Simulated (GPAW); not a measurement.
# Near-edge structure at the Cu K edge of CuPd (Skaergaardite, Pm-3m), part 2 of 3

Aim: the near-edge shape at the Cu K edge of CuPd (Skaergaardite, Pm-3m), and what the core hole does to it.

GPAW 26.7.0; X-ray absorption from dipole matrix elements to empty bands, plane-wave PAW LDA.

So far. Step 2 (The field without a hole): The mesh shows no gap, so the system is treated as a metal and the core electron is put at the Fermi level (neutral cell). Step 3 (Spectrum without a core hole, Cu atom 2): Main maxima below 30 eV (height): 3.4 eV (0.58), 11.8 eV (1.53), 18.0 eV (1.37) and 26.6 eV (0.91). A K edge sees empty p states on the absorber.

The database entry behind the starting cell differs from later determinations by our own check (about 0.35 % long), so it need not match the best structure at ambient conditions.

## 5. Spectrum with XCH, Cu atom 2

The holes are 6.7 Å apart. In GPAW the data set carries the hole's charge, so charge=0 means a charged cell and charge=-1 a neutral one. The excited electron is kept in the cell, where it fills the lowest empty states and screens the hole. After the field has converged, empty bands are computed with the density fixed and the dipole matrix elements are summed.

xas.py reads:

```python
import numpy as np
from ase import Atoms
from ase.parallel import parprint, paropen
from gpaw import GPAW, PW, FermiDirac, Mixer, MixerDif, setup_paths
from gpaw.test import gen
setup_paths.insert(0, '.')
gen('Cu', name='fch1s', xcname='LDA', corehole=(1, 0, 1), write_xml=True)
from gpaw.mpi import world
world.barrier()

atoms = Atoms('Pd9Cu9',
    cell=[[2.988, 0, 5.976],
     [-5.976, 2.988, 0],
     [0, -5.976, 2.988]],
    scaled_positions=[[0.38888889, 0.94444444, 0.72222222],
     [0.83333333, 0.16666667, 0.83333333],
     [0.72222222, 0.61111111, 0.05555556],
     [0.61111111, 0.05555556, 0.27777778],
     [0.27777778, 0.38888889, 0.94444444],
     [0.5, 0.5, 0.5],
     [0.16666667, 0.83333333, 0.16666667],
     [0.05555556, 0.27777778, 0.38888889],
     [0.94444444, 0.72222222, 0.61111111],
     [0, 0, 0],
     [0.44444444, 0.22222222, 0.11111111],
     [0.33333333, 0.66666667, 0.33333333],
     [0.22222222, 0.11111111, 0.55555556],
     [0.88888889, 0.44444444, 0.22222222],
     [0.11111111, 0.55555556, 0.77777778],
     [0.77777778, 0.88888889, 0.44444444],
     [0.66666667, 0.33333333, 0.66666667],
     [0.55555556, 0.77777778, 0.88888889]],
    pbc=True)
atoms.calc = calc = GPAW(legacy_gpaw=True, mode=PW(430), xc='LDA', setups={9: 'fch1s'},
    kpts={'size': (4, 4, 4), 'gamma': True}, occupations=FermiDirac(0.1),
    charge=-1, mixer=Mixer(0.1, 5, 50), maxiter=150,
    convergence={'density': 0.0001}, txt='scf.txt')
energy = atoms.get_potential_energy() + calc.get_reference_energy()
ef = calc.get_fermi_level()
out = dict(energy=energy, fermi=ef, forces=atoms.get_forces().tolist())
parprint(f'all-electron energy {energy:.4f} eV, Fermi level {ef:.4f} eV')
ev = np.array([[calc.get_eigenvalues(k, s) for k in range(len(calc.get_ibz_k_points()))] for s in range(calc.get_number_of_spins())])
out['homo'], out['lumo'], out['counts'] = ev[ev < ef].max(), ev[ev > ef].min(), sorted(set((ev < ef).sum((0, 2)).tolist()))
out['filled'] = (ev[:, 0] < ef).sum(1).tolist()

from ase.units import Ha
from gpaw.xas import dipole_matrix_elements
nb = int(calc.get_number_of_electrons() / 2) + 190
top, nb = nb, nb + 8 + nb // 12
nscf = calc.fixed_density(kpts={'size': (5, 5, 5), 'gamma': True}, nbands=nb,
    convergence={'bands': top, 'eigenstates': 1e-5}, maxiter=60, txt='nscf.txt')
cell = atoms.cell.array
ops = [cell.T @ U.T @ np.linalg.inv(cell.T) for U in nscf.wfs.kd.symmetry.op_scc]
E = np.arange(-6, 34, 0.1)
fwhm = np.interp(E, [4, 25], [1.55, 3.5])
Y, X, zero, highest = 0, 0, 1e9, 1e9
for spin in range(nscf.get_number_of_spins()):
    wfs = nscf.wfs
    A = dipole_matrix_elements(wfs.setups[9])
    eps = np.zeros((wfs.kd.nibzkpts, nb))
    d = np.zeros((3, A.shape[1], wfs.kd.nibzkpts, nb), complex)
    for kpt in wfs.kpt_u:
        if kpt.s == spin and 9 in kpt.P_ani:
            eps[kpt.k] = kpt.eps_n * Ha
            d[:, :, kpt.k] = (kpt.weight * wfs.nspins / 2) ** 0.5 * np.inner(A, kpt.P_ani[9])
    world.sum(eps)
    world.sum(d)
    T = np.einsum('amkn,bmkn->abkn', d, d.conj()).real
    T = sum(np.einsum('ai,ijkn,bj->abkn', R, T, R) for R in ops) / len(ops)
    empty = eps > ef
    zero, highest = min(zero, eps[empty].min()), min(highest, eps[:, top - 1].min())
    lines = [(eps, T, empty)] if spin == 0 else lines + [(eps, T, empty)]
for eps, T, empty in lines:
    f = np.einsum('aakn->akn', T).reshape(3, -1)
    x = eps.ravel() - zero
    w = np.interp(x, E, fwhm) / 2.35482
    g = np.exp(-0.5 * ((E[:, None] - x) / w) ** 2) / (w * (2 * np.pi) ** 0.5)
    Y = Y + (f * empty.ravel()) @ g.T
    X = X + (f * ~empty.ravel()) @ g.T
out.update(E=E.round(2).tolist(), xas=Y.tolist(), xes=X.tolist(), zero=zero, valid=highest - zero, nk=len(eps), nb=nb)
for i in range(0, len(E), 10):
    parprint(f'{E[i]:7.2f}', *(f'{v:10.3e}' for v in Y[:, i]))
import json
with paropen('out.json', 'w') as f:
    json.dump(out, f)
```

On the command line:

```bash
$ OMP_NUM_THREADS=1 mpirun -n 4 gpaw python xas.py
```

Numbers of over 12 decimals in the logs are rounded to 6 here.

Output:

```text
Input parameters:
  charge: -1
  convergence: {density: 0.0001}
  kpts: {gamma: True,
         size: (4, 4, 4)}
  maxiter: 150
  mixer: {backend: pulay,
          beta: 0.1,
          method: separate,
          nmaxold: 5,
          weight: 50}
  mode: {ecut: 430.0,
         name: pw}
  occupations: {fixmagmom: False,
                name: fermi-dirac,
                width: 0.1}
  setups: {9: fch1s}

Initialize ...

[... PAW data sets ...]

Reference energy: -1629443.679560  # eV

Spin-paired calculation

[... convergence settings ...]
Symmetries present (total): 6
  [... symmetry matrices ...]

64 k-points: 4 x 4 x 4 Monkhorst-Pack grid + [1/8,1/8,1/8]
14 k-points in the irreducible part of the Brillouin zone
       k-points in crystal coordinates                weights
   0:     0.00000000    0.00000000    0.00000000          1/64
   1:     0.25000000   -0.25000000    0.25000000          2/64
   2:     0.25000000    0.00000000    0.00000000          6/64
   3:     0.25000000    0.00000000    0.25000000          6/64
   4:     0.25000000    0.25000000    0.00000000          6/64
   5:     0.25000000    0.25000000    0.25000000          6/64
   6:     0.50000000    0.00000000    0.00000000          3/64
   7:     0.50000000    0.00000000    0.25000000          6/64
   8:     0.50000000    0.25000000   -0.25000000          6/64
   9:     0.50000000    0.25000000    0.00000000          6/64
          ...
  13:     0.50000000    0.50000000    0.50000000          1/64

Wave functions: Plane wave expansion
  Cutoff energy: 430.000 eV
  Number of coefficients (min, max): 4846, 4896
  Pulay-stress correction: 0.000000 eV/Ang^3 (de/decut=0.000000)
  Using FFTW library
  Wavefunction extrapolation:
    Improved wavefunction reuse through dual PAW basis

Occupation numbers: Fermi-Dirac:
  width: 0.1000  # eV

Eigensolver
   Davidson(niter=2)

Densities:
  Coarse grid: 32*32*32 grid
  Fine grid: 64*64*64 grid
  Total Charge: 0.000000

Density mixing:
  Method: separate
  Backend: pulay
  Linear mixing parameter: 0.1
  old densities: 5
  Width of damping distribution: 1.1
  Damping of long wavelength oscillations: 50

[... Hamiltonian set-up ...]
Number of atoms: 18
Number of atomic orbitals: 189
Number of bands in calculation: 151
Number of valence electrons: 244
Bands to converge: occupied

... initialized

Initializing position-dependent things.

Density initialized from atomic densities
Creating initial wave functions:
  151 bands from LCAO basis set

                Pd
              Cu     Cu
                  Pd  Pd
            Cu     Cu
         Pd     Pd      Pd
              Cu     Cu
           Pd  Pd
            Cu     Cu
                Pd
                     Cu

Atomic positions and initial magnetic moments

Positions:
   0 Pd    -4.482000   -1.494000    4.482000    ( 0.0000,  0.0000,  0.0000)
   1 Pd     1.494000   -4.482000    7.470000    ( 0.0000,  0.0000,  0.0000)
   2 Pd    -1.494000    1.494000    4.482000    ( 0.0000,  0.0000,  0.0000)
   3 Pd     1.494000   -1.494000    4.482000    ( 0.0000,  0.0000,  0.0000)
   4 Pd    -1.494000   -4.482000    4.482000    ( 0.0000,  0.0000,  0.0000)
   5 Pd    -1.494000   -1.494000    4.482000    ( 0.0000,  0.0000,  0.0000)
   6 Pd    -4.482000    1.494000    1.494000    ( 0.0000,  0.0000,  0.0000)
[...]
15 Cu    -2.988000    0.000000    5.976000    ( 0.0000,  0.0000,  0.0000)
  16 Cu     0.000000   -2.988000    5.976000    ( 0.0000,  0.0000,  0.0000)
  17 Cu    -2.988000   -2.988000    5.976000    ( 0.0000,  0.0000,  0.0000)

Unit cell:
           periodic     x           y           z      points  spacing
  1. axis:    yes    2.988000    0.000000    5.976000    32     0.1834
  2. axis:    yes   -5.976000    2.988000    0.000000    32     0.1834
  3. axis:    yes    0.000000   -5.976000    2.988000    32     0.1834

  Lengths:   6.681371   6.681371   6.681371
  Angles:  113.578178  66.421822 113.578178

Effective grid spacing dv^(1/3) = 0.1942

iter:   1  -125.333878
iter:   2  -110.536607   -0.98  -1.15
iter:   3  -102.415642   -0.40  -1.28
iter:   4   -99.273656   -1.60  -1.87
iter:   5   -98.772956   -2.15  -1.97
iter:   6   -99.137220   -1.87  -1.90
iter:   7   -98.404888   -1.88  -2.02
iter:   8   -98.364731   -3.50  -2.83
iter:   9   -98.339072c  -3.31  -3.11
iter:  10   -98.333580c  -3.83  -3.06
iter:  11   -98.334112c  -4.82  -3.41
iter:  12   -98.333124c  -5.21  -3.61
iter:  13   -98.333141c  -5.14  -3.68
iter:  14   -98.332663c  -5.29  -3.94
iter:  15   -98.332678c  -5.95  -4.15c
iter:  16   -98.332702c  -5.65  -4.15c
iter:  17   -98.332662c  -6.46  -4.57c
iter:  18   -98.332667c  -7.58c -4.94c

Converged after 18 iterations.

Dipole moment: (-0.000000, -0.000000, -0.000000) |e|*Ang

Energy contributions relative to reference atoms: (reference = -1629443.679560)

Kinetic:       -118.220958
Potential:      +55.012264
External:        +0.000000
XC:             -34.236707
Entropy (-ST):   -0.298744
Local:           -0.737893
SIC:             +0.000000
--------------------------
Free energy:    -98.482039
Extrapolated:   -98.332667

Showing only first 2 kpts
 Kpt  Band  Eigenvalues  Occupancy
  0   120      8.20230    1.11326
  0   121      8.24411    0.90498
  0   122      8.24411    0.90498
  0   123      8.30202    0.63308

  1   120      8.01780    1.77641
  1   121      8.01780    1.77641
  1   122      8.48831    0.13414
[...]
Fermi level: 8.22505

No gap
No difference between direct/indirect transitions

Forces in eV/Ang:
  0 Pd    0.03901    0.03927    0.03508
  1 Pd   -0.03933    0.03933   -0.03933
  2 Pd    0.03508   -0.03901   -0.03927
  3 Pd   -0.03901   -0.03927   -0.03508
  4 Pd   -0.03508    0.03901    0.03927
  5 Pd    0.00000    0.00000    0.00000
  6 Pd    0.03933   -0.03933    0.03933
[...]
15 Cu    0.01186   -0.09302    0.00685
 16 Cu   -0.01227    0.01227   -0.01227
 17 Cu   -0.00685    0.01186   -0.09302
Scalar-relativistic atomic LDA calculation for Cu (Copper, Z=29)
Core hole in 1s state (1s occupation: 1.0)
600 radial gridpoints.
|------------------------------------------------|
|------------------------------------------------|
[... the atom generator's iteration count ...]

Energy contributions:
-------------------------
Kinetic:    +1336.692400
XC:           -57.131451
Potential:  -2600.779951
-------------------------
Total:      -1321.219003

state      eigenvalue         ekin         rmax
-----------------------------------------------
1s^1.0 :  -337.058981   426.036309        0.034
2s^2.0 :   -41.859242    83.018235        0.193
2p^6.0 :   -37.118937    82.366106        0.153
3s^2.0 :    -4.941495    18.413630        0.596
3p^6.0 :    -3.402187    16.582998        0.594
3d^10.0:    -0.747943    11.230631        0.562
4s^1.0 :    -0.517664     1.791433        2.006
4p^0.0 :    -0.294182     1.077284        2.520
-----------------------------------------------
(units: Bohr and Hartree)

Generating PAW setup
Kinetic energy of the core from tauc = 1233.538363
Cutoffs:
rc(s)=2.200
rc(p)=2.200
rc(d)=2.000
rc(vbar)=1.800
rc(comp)=2.000
rc(nct)=2.200

Kinetic energy of the core states: 1222.594660
Charge: 1.0
Core electrons: 17.0
Valence electrons: 11.0
Pseudo-core charge: 0.267927
Shape function alpha=2.500
Pseudo-electron charge 3.306954
state    eigenvalue         norm
--------------------------------
4s(1) :    -0.517664     1.110086
*s    :     0.482336
4p(0) :    -0.294182     1.012069
*p    :     0.705818
3d(10):    -0.747943     0.192894
*d    :     0.252057
--------------------------------

Diagonalizing with gridspacing h=0.050

state   all-electron     PAW
-------------------------------
4s:      -0.517664    -0.517809
4p:      -0.294182    -0.294289
3d:      -0.747943    -0.748405
*f:                   -0.018700
-------------------------------
all-electron energy -1629542.0122 eV, Fermi level 8.2250 eV
[...]
31.00  1.716e-07  1.716e-07  1.716e-07
  32.00  1.837e-07  1.837e-07  1.837e-07
  33.00  1.861e-07  1.861e-07  1.861e-07
```

Run time: 7 min. Hardware: 4 MPI ranks of Arm Neoverse V2, shared host; peak memory 0.72 GiB; 28 min of CPU time.

The Cu K spectrum, Cu atom 2, excited-electron core hole (neutral cell) (energy from the lowest empty level; intensity scaled to a mean of 1 over the first 20 eV):

```
E (eV)  intensity
  -2.0       0.00
  -1.4       0.00
  -0.8       0.03
  -0.2       0.12
   0.4       0.27
   1.0       0.44
   1.6       0.55
   2.2       0.59
   2.8       0.60
   3.4       0.58
   4.0       0.55
   4.6       0.51
   5.2       0.47
   5.8       0.46
   6.4       0.57
   7.0       0.77
   7.6       0.96
   8.2       1.14
   8.8       1.35
   9.4       1.51
  10.0       1.56
  10.6       1.55
  11.2       1.53
  11.8       1.49
  12.4       1.42
  13.0       1.36
  13.6       1.32
  14.2       1.27
  14.8       1.20
  15.4       1.14
  16.0       1.12
  16.6       1.15
  17.2       1.17
  17.8       1.17
  18.4       1.13
  19.0       1.07
  19.6       1.00
  20.2       0.93
  20.8       0.87
  21.4       0.83
  22.0       0.80
  22.6       0.79
  23.2       0.79
  23.8       0.80
  24.4       0.80
  25.0       0.81
  25.6       0.82
  26.2       0.84
  26.8       0.86
  27.4       0.87
  28.0       0.87
  28.6       0.88
  29.2       0.90
  29.8       0.94
  30.4       1.00
  31.0       1.06
  31.6       1.11
```

Main maxima below 30 eV (height): 2.6 eV (0.60), 10.2 eV (1.56) and 17.4 eV (1.18). 

The total-energy difference is 8990.29 eV. One term is added: -29.79 eV, since the hole is spin-paired here and a spin-polarised one costs that much less in the free atom (computed apart). The photon energy is then 8960.50 eV. The tabulated edge of the element is 8979 eV. The functional leaves an error in such absolute values: in the free atom LDA prices this hole 18.3 eV below PBE (computed apart), and PBE is itself good to a few eV.

## 6. Spectrum with FCH, Cu atom 2

The holes are 6.7 Å apart. In GPAW the data set carries the hole's charge, so charge=0 means a charged cell and charge=-1 a neutral one. The excited electron is left out and a uniform background balances the charge. After the field has converged, empty bands are computed with the density fixed and the dipole matrix elements are summed.

Changed against the first core-hole run: core hole to FCH.

xas.py, as its differences from that of step 5:

```diff
@@ -35,3 +35,3 @@
     kpts={'size': (4, 4, 4), 'gamma': True}, occupations=FermiDirac(0.1),
-    charge=-1, mixer=Mixer(0.1, 5, 50), maxiter=150,
+    charge=0, mixer=Mixer(0.1, 5, 50), maxiter=150,
     convergence={'density': 0.0001}, txt='scf.txt')
```

Output:

```text
Input parameters:
  convergence: {density: 0.0001}
  kpts: {gamma: True,
         size: (4, 4, 4)}
  maxiter: 150
  mixer: {backend: pulay,
          beta: 0.1,
          method: separate,
          nmaxold: 5,
          weight: 50}
  mode: {ecut: 430.0,
         name: pw}
  occupations: {fixmagmom: False,
                name: fermi-dirac,
                width: 0.1}
  setups: {9: fch1s}

Initialize ...

[...]
*d    :     0.252057
--------------------------------

Diagonalizing with gridspacing h=0.050

state   all-electron     PAW
-------------------------------
4s:      -0.517664    -0.517809
4p:      -0.294182    -0.294289
3d:      -0.747943    -0.748405
*f:                   -0.018700
-------------------------------
all-electron energy -1629550.1115 eV, Fermi level 8.0832 eV
[...]
32.00  1.823e-07  1.823e-07  1.823e-07
  33.00  1.862e-07  1.862e-07  1.862e-07
[key lines of the parts left out:]
Converged after 18 iterations.
Dipole moment: (-0.000000, -0.000000, -0.000000) |e|*Ang
Free energy:   -106.633968
Fermi level: 8.08320
```

Elapsed: 6.9 min, on 4 MPI ranks; peak memory 0.72 GiB.

| E (eV) | first run | this run |
| --- | --- | --- |
| -2.0 | 0.00 | 0.00 |
| -1.0 | 0.02 | 0.01 |
| 0.0 | 0.16 | 0.14 |
| 1.0 | 0.44 | 0.41 |
| 2.0 | 0.59 | 0.58 |
| 3.0 | 0.59 | 0.60 |
| 4.0 | 0.55 | 0.56 |
| 5.0 | 0.49 | 0.50 |
| 6.0 | 0.49 | 0.47 |
| 7.0 | 0.77 | 0.72 |
| 8.0 | 1.08 | 1.03 |
| 9.0 | 1.41 | 1.36 |
| 10.0 | 1.56 | 1.56 |
| 11.0 | 1.54 | 1.55 |
| 12.0 | 1.47 | 1.49 |
| 13.0 | 1.36 | 1.39 |
| 14.0 | 1.29 | 1.31 |
| 15.0 | 1.18 | 1.21 |
| 16.0 | 1.12 | 1.13 |
| 17.0 | 1.17 | 1.17 |
| 18.0 | 1.16 | 1.18 |
| 19.0 | 1.07 | 1.10 |
| 20.0 | 0.95 | 0.98 |
| 21.0 | 0.86 | 0.88 |
| 22.0 | 0.80 | 0.81 |
| 23.0 | 0.79 | 0.79 |
| 24.0 | 0.80 | 0.80 |
| 25.0 | 0.81 | 0.81 |
| 26.0 | 0.83 | 0.83 |
| 27.0 | 0.86 | 0.86 |
| 28.0 | 0.87 | 0.88 |
| 29.0 | 0.89 | 0.89 |
| 30.0 | 0.96 | 0.95 |
| 31.0 | 1.06 | 1.05 |
| 32.0 | 1.13 | 1.13 |

The scaled spectrum changes by 2 % r.m.s. The highest intensity below 24 eV goes from 10.2 eV (1.56) to 10.4 eV (1.57).

The photon energy of the zero moves by +0.00 eV.

## 7. Reference energy of the cell

The cell and mesh change for the next run, so it gets a reference energy of its own.

scf.py reads:

```python
import numpy as np
from ase import Atoms
from ase.parallel import parprint, paropen
from gpaw import GPAW, PW, FermiDirac, Mixer, MixerDif, setup_paths
from gpaw.test import gen
setup_paths.insert(0, '.')
gen('Cu', name='nch1s', xcname='LDA', corehole=(1, 0, 0), write_xml=True)
from gpaw.mpi import world
world.barrier()

atoms = Atoms('PdCu',
    cell=[[2.988, 0, 0],
     [0, 2.988, 0],
     [0, 0, 2.988]],
    scaled_positions=[[0.5, 0.5, 0.5],
     [0, 0, 0]],
    pbc=True)
atoms.calc = calc = GPAW(legacy_gpaw=True, mode=PW(430), xc='LDA', setups={1: 'nch1s'},
    kpts={'size': (8, 8, 8), 'gamma': True}, occupations=FermiDirac(0.1),
    charge=0, mixer=Mixer(0.1, 5, 50), maxiter=150,
    convergence={'density': 0.0001}, txt='scf.txt')
energy = atoms.get_potential_energy() + calc.get_reference_energy()
ef = calc.get_fermi_level()
out = dict(energy=energy, fermi=ef, forces=atoms.get_forces().tolist())
parprint(f'all-electron energy {energy:.4f} eV, Fermi level {ef:.4f} eV')
ev = np.array([[calc.get_eigenvalues(k, s) for k in range(len(calc.get_ibz_k_points()))] for s in range(calc.get_number_of_spins())])
out['homo'], out['lumo'], out['counts'] = ev[ev < ef].max(), ev[ev > ef].min(), sorted(set((ev < ef).sum((0, 2)).tolist()))
out['filled'] = (ev[:, 0] < ef).sum(1).tolist()
import json
with paropen('out.json', 'w') as f:
    json.dump(out, f)
```

On the command line:

```bash
$ OMP_NUM_THREADS=1 mpirun -n 4 gpaw python scf.py
```

Output:

```text
Input parameters:
  convergence: {density: 0.0001}
  kpts: {gamma: True,
         size: (8, 8, 8)}
  maxiter: 150
  mixer: {backend: pulay,
          beta: 0.1,
          method: separate,
          nmaxold: 5,
          weight: 50}
  mode: {ecut: 430.0,
         name: pw}
  occupations: {fixmagmom: False,
                name: fermi-dirac,
                width: 0.1}
  setups: {1: nch1s}

Initialize ...

[...]
*s    :     0.821514
4p(0) :    -0.028757     1.001617
*p    :     0.971243
3d(10):    -0.195673     0.277238
*d    :     0.804327
--------------------------------

Diagonalizing with gridspacing h=0.050

state   all-electron     PAW
-------------------------------
4s:      -0.178486    -0.178572
4p:      -0.028757    -0.028678
3d:      -0.195673    -0.196155
*f:                    0.071609
-------------------------------
all-electron energy -182059.1462 eV, Fermi level 8.0635 eV
[key lines of the parts left out:]
Converged after 12 iterations.
Dipole moment: (-0.000000, -0.000000, -0.000000) |e|*Ang
Free energy:     -9.995679
Fermi level: 8.06353
```

Elapsed: 5.3 s, on 4 MPI ranks; peak memory 0.16 GiB; 21 s of CPU time.

[end of part 2 of 3]

[Banner, clock and machine lines of the logs are left out without a mark of their own.]

[Logs are printed without paths, hosts, clocks, repeated set-up lines and the standing remarks that a program may print on its own settings, such as how far it seeks lower states.]

[Hosts, paths, dates, database ids (printed as entryN), source tags and the programs' standing remarks are cut or masked in the printed files.]

[Lists of maxima count a maximum above −3 eV only where it reaches 4 % of the highest in the window and stands out from its surroundings by 2 % of it (1.5 % where it reaches 55 %); shoulders and weaker maxima are passed over, and of the rest the first, up to two pre-edge ones and the few strongest are named.]
